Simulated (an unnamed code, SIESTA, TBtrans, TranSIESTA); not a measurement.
## CN in line between two Zr chains: electron transport

Aim: how much does the transmission of CN in line between two Zr chains hang on the level of theory? The current runs along the third cell vector; the first and last atoms are layers of the leads.

Method: PBE, numerical atomic orbitals (DZP), PseudoDojo norm-conserving files converted to PSML; other levels are named step by step, in the first sound run; inputs show where later runs differ, in SIESTA 5.4.2, TranSIESTA 5.4.2, TBtrans 5.4.2 and the unnamed code.

Report form: the programs' logs are mostly left out.

### Step 1. The starting structure

The cell holds 12 atoms: 10 Zr, 1 C and 1 N. Cell: a = 9.000 Å, b = 9.000 Å, c = 28.216 Å, α = 90.0°, β = 90.0°, γ = 90.0°. Regions: left electrode layer, 3 atoms (3 Zr); scattering region, 6 atoms (4 Zr, 1 C and 1 N); right electrode layer, 3 atoms (3 Zr). Vacuum lies along a and b. The structure's axis is c.

Coordinates:

```xyz
12
Lattice="9.0000 0.0000 0.0000 0.0000 9.0000 0.0000 0.0000 0.0000 28.2163" Properties=species:S:1:pos:R:3
Zr    4.5000    4.5000    1.3000
Zr    4.5000    4.5000    3.9000
Zr    4.5000    4.5000    6.5000
Zr    4.5000    4.5000    9.1000
Zr    4.5000    4.5000   11.7000
C     4.5000    4.5000   13.5302
N     4.5000    4.5000   14.7102
Zr    4.5000    4.5000   16.5163
Zr    4.5000    4.5000   19.1163
Zr    4.5000    4.5000   21.7163
Zr    4.5000    4.5000   24.3163
Zr    4.5000    4.5000   26.9163
```

### Step 2. The electrode

The half-infinite leads enter through self-energies, which come from the Hamiltonian of one bulk principal layer. This run also gives the lead's Fermi level, to which the junction is matched.

The input, ELEC.fdf:

```
SystemLabel ELEC
NumberOfAtoms 3
NumberOfSpecies 3
%block ChemicalSpeciesLabel
  1 40 Zr
  2 6 C
  3 7 N
%endblock ChemicalSpeciesLabel
LatticeConstant 1.0 Ang
%block LatticeVectors
  9.000000 0.000000 0.000000
  0.000000 9.000000 0.000000
  0.000000 0.000000 7.800000
%endblock LatticeVectors
AtomicCoordinatesFormat Ang
%block AtomicCoordinatesAndAtomicSpecies
  4.500000 4.500000 1.300000 1
  4.500000 4.500000 3.900000 1
  4.500000 4.500000 6.500000 1
%endblock AtomicCoordinatesAndAtomicSpecies
XC.Functional GGA
XC.Authors PBE
PAO.BasisSize DZP
PAO.EnergyShift 0.01 Ry
PAO.SplitNorm 0.15
Mesh.Cutoff 300 Ry
ElectronicTemperature 300 K
Spin non-polarized
MaxSCFIterations 200
SCF.MustConverge true
SCF.DM.Tolerance 0.0001
SCF.H.Tolerance 0.001 eV
SCF.Mixer.Method Pulay
SCF.Mixer.Weight 0.1
SCF.Mixer.History 10
WriteMullikenPop 1
%block kgrid.MonkhorstPack
  1 0 0 0.0
  0 1 0 0.0
  0 0 40 0.0
%endblock kgrid.MonkhorstPack
Diag.ParallelOverK true
TS.HS.Save true
TS.DE.Save true
```

Started as:

```console
> OMP_NUM_THREADS=1 mpirun -n 2 siesta ELEC.fdf > dzp.lead.out
```

This step gave:

* free energy: -4117.6596 eV
* Fermi energy: -2.799 eV
* orbitals: 57
* largest coupling past the next principal layer: 0 eV

SIESTA lists orbital radii in bohr. The longest on the lead's atoms, 7.89 bohr, is 4.18 Å, so two such orbitals overlap up to 8.35 Å; the nearest atoms of layers two apart are 10.40 Å apart. The projectors of the pseudopotentials let the Hamiltonian reach a little farther than the overlap.

A principal layer may touch only the next one. The stored Hamiltonian has no element past the next layer.

### Step 3. The junction at zero bias, case PBE, DZP

This step: PBE, numerical atomic orbitals (DZP), PseudoDojo norm-conserving files converted to PSML; open system by non-equilibrium Green functions (TranSIESTA 5.4.2).

The scattering region is made self-consistent with the leads attached; the density comes from a contour in the complex plane, and the charge is free to flow in or out.

The input, DEV.fdf:

```
SystemLabel DEV
NumberOfAtoms 12
NumberOfSpecies 3
%block ChemicalSpeciesLabel
  1 40 Zr
  2 6 C
  3 7 N
%endblock ChemicalSpeciesLabel
LatticeConstant 1.0 Ang
%block LatticeVectors
  9.000000 0.000000 0.000000
  0.000000 9.000000 0.000000
  0.000000 0.000000 28.216300
%endblock LatticeVectors
AtomicCoordinatesFormat Ang
%block AtomicCoordinatesAndAtomicSpecies
  4.500000 4.500000 1.300000 1
  4.500000 4.500000 3.900000 1
  4.500000 4.500000 6.500000 1
  4.500000 4.500000 9.100000 1
  4.500000 4.500000 11.700000 1
  4.500000 4.500000 13.530200 2
  4.500000 4.500000 14.710200 3
  4.500000 4.500000 16.516300 1
  4.500000 4.500000 19.116300 1
  4.500000 4.500000 21.716300 1
  4.500000 4.500000 24.316300 1
  4.500000 4.500000 26.916300 1
%endblock AtomicCoordinatesAndAtomicSpecies
XC.Functional GGA
XC.Authors PBE
PAO.BasisSize DZP
PAO.EnergyShift 0.01 Ry
PAO.SplitNorm 0.15
Mesh.Cutoff 300 Ry
ElectronicTemperature 300 K
Spin non-polarized
MaxSCFIterations 200
SCF.MustConverge true
SCF.DM.Tolerance 0.002
SCF.H.Tolerance 0.03 eV
TS.SCF.DM.Tolerance 0.0001
TS.SCF.H.Tolerance 2.205e-04 Ry
SCF.Mixer.Method Pulay
SCF.Mixer.Weight 0.1
SCF.Mixer.History 10
WriteMullikenPop 1
%block kgrid.MonkhorstPack
  1 0 0 0.0
  0 1 0 0.0
  0 0 6 0.0
%endblock kgrid.MonkhorstPack
%block TS.Elecs
  Left
  Right
%endblock TS.Elecs
%block TS.Elec.Left
  HS ELEC.TSHS
  DM-init bulk
  chemical-potential Left
  semi-inf-direction -A3
  electrode-position 1
  bulk true
  Eta 0.0001 eV
  Out-of-core true
  tbt.Out-of-core false
%endblock TS.Elec.Left
%block TS.Elec.Right
  HS ELEC.TSHS
  DM-init bulk
  chemical-potential Right
  semi-inf-direction +A3
  electrode-position end -1
  bulk true
  Eta 0.0001 eV
  Out-of-core true
  tbt.Out-of-core false
%endblock TS.Elec.Right
%block TS.ChemPots
  Left
  Right
%endblock TS.ChemPots
%block TS.ChemPot.Left
  mu V/2
  contour.eq
    begin
      C-Left
      T-Left
    end
%endblock TS.ChemPot.Left
%block TS.Contour.C-Left
  part circle
  from -70.0 eV + V/2 to -10 kT + V/2
  points 40
  method g-legendre
%endblock TS.Contour.C-Left
%block TS.Contour.T-Left
  part tail
  from prev to inf
  points 10
  method g-fermi
%endblock TS.Contour.T-Left
%block TS.ChemPot.Right
  mu -V/2
  contour.eq
    begin
      C-Right
      T-Right
    end
%endblock TS.ChemPot.Right
%block TS.Contour.C-Right
  part circle
  from -70.0 eV - V/2 to -10 kT - V/2
  points 40
  method g-legendre
%endblock TS.Contour.C-Right
%block TS.Contour.T-Right
  part tail
  from prev to inf
  points 10
  method g-fermi
%endblock TS.Contour.T-Right
TS.Elecs.Neglect.Principal true
TS.Contours.Eq.Pole 2.5 eV
%block TS.Contours.nEq
  neq
%endblock TS.Contours.nEq
%block TS.Contour.nEq.neq
  part line
  from -|V|/2 - 5 kT to |V|/2 + 5 kT
  delta 0.02 eV
  method mid-rule
%endblock TS.Contour.nEq.neq
SaveElectrostaticPotential true
DM.UseSaveDM true
SolutionMethod transiesta
TS.Voltage 0 eV
TS.SCF.dQ.Converge false
TS.Contours.nEq.Eta 0.005 eV
```

Started as:

```console
> OMP_NUM_THREADS=1 mpirun -n 2 siesta DEV.fdf > dzp.scf0.out
```

Numbers from this step:

```
orbitals                         : 216
excess charge of the open region : -0.041 e
```

The open region is not held to a fixed charge; it ends 0.041 electron under neutrality, which can shift levels. The largest force on an atom between the electrode layers and over 3 Å from them is 6.3 eV/Å, so this geometry lies far from its minimum at this level.

### Step 4. T(E) at 0 V, case PBE, DZP

This step: PBE, numerical atomic orbitals (DZP), PseudoDojo norm-conserving files converted to PSML; open system by non-equilibrium Green functions (TBtrans 5.4.2).

With the Hamiltonian fixed, the transmission follows on an energy grid along the real axis; no further self-consistency is needed.

The input, TBT.fdf:

```
TS.Voltage 0 eV
%block TBT.k
  1 0 0 0.0
  0 1 0 0.0
  0 0 1 0.0
%endblock TBT.k
%block TBT.Contour.line
  from -2.0125 eV to 2.0125 eV
  delta 0.025 eV
  method mid-rule
%endblock TBT.Contour.line
TBT.T.Bulk true
TBT.DOS.Gf true
TBT.T.Eig 3
TBT.Elecs.Eta 0.0001 eV
TBT.DOS.A true
TBT.Current.Orb true
%include DEV.fdf
```

Started as:

```console
> OMP_NUM_THREADS=1 mpirun -n 2 tbtrans TBT.fdf > dzp.tbt0.out
```

This step gave:

```yaml
transmission_at_the_fermi_level: 1.990
open_channels_of_the_lead: 5.927
conductance: 1.991 G₀
thermopower: -0.1419 μV/K
```

One spin. Transmission against energy, zero at the Fermi level:

energy (eV), transmission and a bar:
```
   -2.000       0.02 
   -1.900       0.02 
   -1.800       0.02 
   -1.700       0.01 
   -1.600       0.27 ####
   -1.500       1.74 ##########################
   -1.400       1.89 ############################
   -1.300       1.91 #############################
   -1.200       1.92 #############################
   -1.100       1.92 #############################
   -1.000       1.94 #############################
   -0.900       1.94 #############################
   -0.800       1.95 #############################
   -0.700       1.96 #############################
   -0.600       1.97 ##############################
   -0.500       1.97 ##############################
   -0.400       1.98 ##############################
   -0.300       1.98 ##############################
   -0.200       1.99 ##############################
   -0.100       1.99 ##############################
    0.000       1.99 ##############################
    0.025       1.99 ##############################
    0.100       1.99 ##############################
    0.200       1.99 ##############################
    0.300       1.99 ##############################
    0.400       1.99 ##############################
    0.500       1.99 ##############################
    0.600       1.98 ##############################
    0.700       1.97 ##############################
    0.800       1.95 #############################
    0.900       1.92 #############################
    1.000       1.84 ############################
    1.100       1.65 #########################
    1.200       0.94 ##############
    1.300       0.06 #
    1.400       0.06 #
    1.500       0.06 #
    1.600       0.06 #
    1.700       0.05 #
    1.800       0.05 #
    1.900       0.05 #
    2.000       0.04
```

Mulliken DOS an atom, one spin over height of the atomic layer and energy from the Fermi level.

Values in states/eV, 22 rows by 6 columns, each cell a mean:
```
0.43 0.17 0.02 0.02 0.17 0.43
0.76 0.27 0.02 0.02 0.25 0.81
1.83 0.69 0.03 0.02 0.49 1.91
2.17 1.22 0.03 0.02 0.71 2.16
2.21 2.14 0.14 0.09 1.21 2.42
1.46 2.39 0.17 0.11 1.54 2.07
0.89 2.18 0.16 0.10 1.76 1.37
0.89 1.91 0.15 0.10 1.96 0.85
1.28 1.74 0.15 0.10 2.15 0.79
2.05 1.69 0.15 0.10 2.43 1.46
4.11 1.97 0.15 0.10 3.34 4.10
0.50 0.69 0.15 0.10 0.69 0.52
0.52 0.71 0.15 0.10 0.73 0.54
0.59 0.74 0.15 0.09 0.77 0.60
0.70 0.76 0.15 0.09 0.81 0.72
0.88 0.79 0.15 0.09 0.85 0.92
1.08 0.82 0.15 0.09 0.87 1.12
1.00 0.74 0.16 0.08 0.77 1.09
1.01 0.71 0.18 0.09 0.69 1.13
0.84 0.59 0.16 0.08 0.50 0.85
0.25 0.05 0.02 0.01 0.08 0.28
0.19 0.03 0.01 0.01 0.05 0.22
```
Columns: height of the atomic layer (Å) from 9.1 to 19.1 (not evenly spaced); rows upwards: energy from the Fermi level (eV) from -2 to 2.

One spin. The open channels of the lead by energy, zero at the Fermi level:

```tsv
energy (eV)	open channels of the lead
-2.000	1.000
-1.900	1.000
-1.800	1.000
-1.700	1.000
-1.600	2.99
-1.500	3.00
-1.400	3.00
-1.300	3.00
-1.200	3.00
-1.100	3.00
-1.000	4.00
-0.900	4.00
-0.800	4.00
-0.700	4.00
-0.600	4.00
-0.500	4.00
-0.400	4.00
-0.300	4.00
-0.200	4.00
-0.100	4.00
0.000	5.93
0.100	6.00
0.200	6.00
0.300	6.00
0.400	6.00
0.500	6.00
0.600	6.00
0.700	6.00
0.800	6.00
0.900	6.00
1.000	6.00
1.100	6.00
1.200	5.99
1.300	4.00
1.400	4.00
1.500	4.00
1.600	4.00
1.700	4.00
1.800	2.00
1.900	2.00
2.000	2.00
```

One spin; device region. Table of density of states, device by energy, zero at the Fermi level; read off at these points:

```tsv
energy (eV)	density of states, device (states/eV)
-2.00	0.445
-1.90	0.527
-1.80	0.627
-1.70	0.750
-1.60	2.53
-1.50	3.89
-1.40	3.81
-1.30	3.78
-1.20	3.81
-1.10	3.99
-1.08	4.20
-1.00	4.16
-0.90	3.88
-0.80	3.61
-0.70	3.36
-0.60	3.16
-0.50	2.99
-0.40	2.85
-0.30	2.75
-0.20	2.69
-0.10	2.65
0.00	8.35
0.02	16.5
0.10	12.5
0.20	9.13
0.30	7.46
0.40	6.50
0.50	5.99
0.60	5.81
0.70	5.91
0.80	6.27
0.90	6.87
1.00	7.65
1.10	8.46
1.18	8.83
1.20	8.77
1.30	6.68
1.40	6.24
1.50	5.56
1.60	4.57
1.70	3.07
1.80	1.34
1.90	1.26
2.00	1.17
```

Eigenchannel transmission against energy, zero at the Fermi level:

```tsv
energy (eV)	channel 1	channel 2	channel 3
-2.000	0.0150	7.0e-11	7.0e-11
-1.900	0.0154	3.2e-10	3.2e-10
-1.800	0.0151	2.6e-9	2.6e-9
-1.700	0.0139	8.6e-8	8.6e-8
-1.600	0.128	0.128	0.0117
-1.500	0.864	0.864	0.00870
-1.400	0.940	0.940	0.00514
-1.300	0.956	0.956	0.00187
-1.200	0.959	0.959	6.6e-5
-1.100	0.960	0.960	0.00162
-1.000	0.960	0.960	0.0111
-0.900	0.962	0.962	0.0170
-0.800	0.964	0.964	0.0208
-0.700	0.966	0.966	0.0237
-0.600	0.968	0.968	0.0259
-0.500	0.969	0.969	0.0277
-0.400	0.971	0.971	0.0293
-0.300	0.972	0.972	0.0306
-0.200	0.972	0.972	0.0318
-0.100	0.972	0.972	0.0329
0.000	0.971	0.971	0.0339
0.100	0.971	0.971	0.0349
0.200	0.970	0.970	0.0358
0.300	0.968	0.968	0.0367
0.400	0.966	0.966	0.0376
0.500	0.964	0.964	0.0384
0.600	0.961	0.961	0.0393
0.700	0.955	0.955	0.0401
0.800	0.946	0.946	0.0408
0.900	0.927	0.927	0.0414
1.000	0.889	0.889	0.0418
1.100	0.793	0.793	0.0421
1.200	0.438	0.438	0.0421
1.300	0.0419	0.0196	7.9e-4
1.400	0.0413	0.0191	4.8e-4
1.500	0.0405	0.0184	2.6e-4
1.600	0.0394	0.0176	1.1e-4
1.700	0.0380	0.0164	2.3e-5
1.800	0.0365	0.0150	1.9e-11
1.900	0.0347	0.0131	7.7e-12
2.000	0.0329	0.0108	5.4e-12
```

The conductance is 1.99 G0. By hand: With G0 = 2e²/h = 77.48 µS, G = 1.99 × 77.48 µS = 154 µS, a resistance of 6.48 kΩ.

### Step 5. The same cell by plane waves

This step: PBE, plane waves with PAW; transmission by layers (unnamed code).

Plane waves have no basis tied to the atoms, so this run checks the orbital bases from outside. It uses PAW potentials and a periodic cell whose end atoms stand for the leads. Level: PBE, plane waves with PAW; transmission by layers.

The input, input.yaml:

```yaml
crystal:
  lattice:
    - [9.0, 0.0, 0.0]
    - [0.0, 9.0, 0.0]
    - [0.0, 0.0, 28.2163]
  atoms:
    - { symbol: Zr, position: [0.5, 0.5, 0.0460726601] }
    - { symbol: Zr, position: [0.5, 0.5, 0.1382179804] }
    - { symbol: Zr, position: [0.5, 0.5, 0.2303633006] }
    - { symbol: Zr, position: [0.5, 0.5, 0.3225086209] }
    - { symbol: Zr, position: [0.5, 0.5, 0.4146539412] }
    - { symbol: C, position: [0.5, 0.5, 0.4795171585] }
    - { symbol: "N", position: [0.5, 0.5, 0.5213369577] }
    - { symbol: Zr, position: [0.5, 0.5, 0.5853460588] }
    - { symbol: Zr, position: [0.5, 0.5, 0.6774913791] }
    - { symbol: Zr, position: [0.5, 0.5, 0.7696366994] }
    - { symbol: Zr, position: [0.5, 0.5, 0.8617820196] }
    - { symbol: Zr, position: [0.5, 0.5, 0.9539273399] }
kpoints:
  mp_grid: { grid: [1, 1, 3] }
hamiltonian:
  xc: pbe
scf:
  occupations: { method: fermi_dirac, width: 0.05 }
output:
  transmission:
    leads: [[0, 1]]
    e_range: [-2.0, 2.0]
    de: 0.05
    kmesh: [1, 1]
    reduced_basis: true
  write_potential: true
  write_density: true
  volumetric_format: npy
```

Started as:

```console
> dft run input.yaml --threads 2 --pin off --max-ram 4096MiB --backend cpu --events-out ev --progress --plain --runs-dir out
```

It took 6.9 min on 2 threads; peak memory 2 GiB.

This step gave:

- free energy: -42433.9676 eV
- transmission at the Fermi level: 2.021

One spin. Table of transmission by energy, zero at the Fermi level:

energy (eV), transmission and a bar:
```
    -2.00       0.01 
    -1.90       0.01 
    -1.80       0.01 
    -1.70       0.01 
    -1.55       0.01 
    -1.45       1.44 #####################
    -1.35       1.75 ##########################
    -1.25       1.80 ##########################
    -1.15       1.84 ###########################
    -1.05       1.89 ############################
    -0.90       1.95 #############################
    -0.80       1.95 #############################
    -0.70       1.94 #############################
    -0.60       1.93 ############################
    -0.50       1.93 ############################
    -0.40       1.94 #############################
    -0.25       1.97 #############################
    -0.15       1.99 #############################
    -0.05       2.01 ##############################
     0.00       2.02 ##############################
     0.05       2.04 ##############################
     0.10       2.04 ##############################
     0.15       2.04 ##############################
     0.25       2.03 ##############################
     0.40       2.02 ##############################
     0.50       2.03 ##############################
     0.60       2.03 ##############################
     0.70       2.03 ##############################
     0.80       2.02 ##############################
     0.90       2.00 #############################
     1.05       1.88 ############################
     1.15       1.60 ########################
     1.25       0.12 ##
     1.35       0.12 ##
     1.45       0.11 ##
     1.55       0.11 #
     1.70       0.10 #
     1.80       0.10 #
     1.90       0.09 #
     2.00       0.08 #
```

One spin. The open channels of the lead by energy, zero at the Fermi level:

```tsv
energy (eV)	open channels of the lead
-2.00	1
-1.90	1
-1.80	1
-1.70	1
-1.55	1
-1.45	3
-1.35	3
-1.25	3
-1.15	3
-1.05	3
-0.90	4
-0.80	4
-0.70	4
-0.60	4
-0.50	4
-0.40	4
-0.25	4
-0.15	4
-0.05	4
0.00	5
0.05	6
0.15	6
0.25	6
0.40	6
0.50	6
0.60	6
0.70	6
0.80	6
0.90	6
1.05	6
1.15	6
1.25	4
1.35	4
1.45	4
1.55	4
1.70	4
1.80	4
1.90	4
2.00	2
```

The transmission at the Fermi level is 2.02.

The transmission at the Fermi level comes to 2.02.

### Step 6. The junction at zero bias, case basis DZ

This step: PBE, numerical atomic orbitals (DZ), PseudoDojo norm-conserving files converted to PSML; open system by non-equilibrium Green functions (TranSIESTA 5.4.2).

Changed here: basis DZ. A smaller basis is cheaper as a rule and a larger one more complete; the conductance shows what that is worth. The electrode was run again at this level first.

DEV.fdf: that of step 3 with these lines changed.

```diff
@@ -31,3 +31,3 @@
 XC.Authors PBE
-PAO.BasisSize DZP
+PAO.BasisSize DZ
 PAO.EnergyShift 0.01 Ry
```

Started as:

```console
> OMP_NUM_THREADS=1 mpirun -n 2 siesta DEV.fdf > dz.scf0.out
```

The open region is not held to a fixed charge; it ends 0.032 electron under neutrality, which can shift levels. The largest force on an atom between the electrode layers and over 3 Å from them is 6.3 eV/Å, so this geometry lies far from its minimum at this level.

### Step 7. T(E) at 0 V, case basis DZ

This step: PBE, numerical atomic orbitals (DZ), PseudoDojo norm-conserving files converted to PSML; open system by non-equilibrium Green functions (TBtrans 5.4.2).

TBT.fdf is that of step 4.

Started as:

```console
> OMP_NUM_THREADS=1 mpirun -n 2 tbtrans TBT.fdf > dz.tbt0.out
```

One spin. Table of transmission by energy, zero at the Fermi level:

energy (eV), transmission and a bar:
```
   -2.000       0.02 
   -1.800       0.02 
   -1.600       1.61 ########################
   -1.400       1.86 ############################
   -1.200       1.92 #############################
   -1.000       1.96 #############################
   -0.800       1.97 #############################
   -0.600       1.99 ##############################
   -0.400       2.00 ##############################
   -0.200       2.01 ##############################
   -0.025       2.01 ##############################
    0.000       2.01 ##############################
    0.200       2.00 ##############################
    0.400       1.99 ##############################
    0.600       1.97 #############################
    0.800       1.95 #############################
    1.000       1.92 #############################
    1.200       1.88 ############################
    1.400       1.85 ############################
    1.600       1.83 ###########################
    1.800       1.81 ###########################
    2.000       1.79 ###########################
```

The conductance is 2.01 G0, 0.92 % over that of the case PBE, DZP.

### Step 8. Self-consistent junction, 0 V, case energy shift 0.02 Ry

This step: PBE, numerical atomic orbitals (DZP), PseudoDojo norm-conserving files converted to PSML; open system by non-equilibrium Green functions (TranSIESTA 5.4.2).

Changed here: energy shift 0.02 Ry. The energy shift sets how far the orbitals reach: a smaller one gives longer tails, which matter for tunnelling. The electrode was run again at this level first.

DEV.fdf: that of step 6 with these lines changed.

```diff
@@ -31,4 +31,4 @@
 XC.Authors PBE
-PAO.BasisSize DZ
-PAO.EnergyShift 0.01 Ry
+PAO.BasisSize DZP
+PAO.EnergyShift 0.02 Ry
 PAO.SplitNorm 0.15
```

Started as:

```console
> OMP_NUM_THREADS=1 mpirun -n 2 siesta DEV.fdf > short.scf0.out
```

The open region is not held to a fixed charge; it ends 0.025 electron under neutrality, which is small. The largest force on an atom between the electrode layers and over 3 Å from them is 6.3 eV/Å, so this geometry lies far from its minimum at this level.

(Continued in part 2 of 2.)

[Logs are printed without paths, hosts, clocks, repeated set-up lines and the standing remarks that a program may print on its own settings, such as how far it seeks lower states.]

[Hosts, paths, dates, database ids (printed as entryN), source tags and the programs' standing remarks are cut or masked in the printed files.]
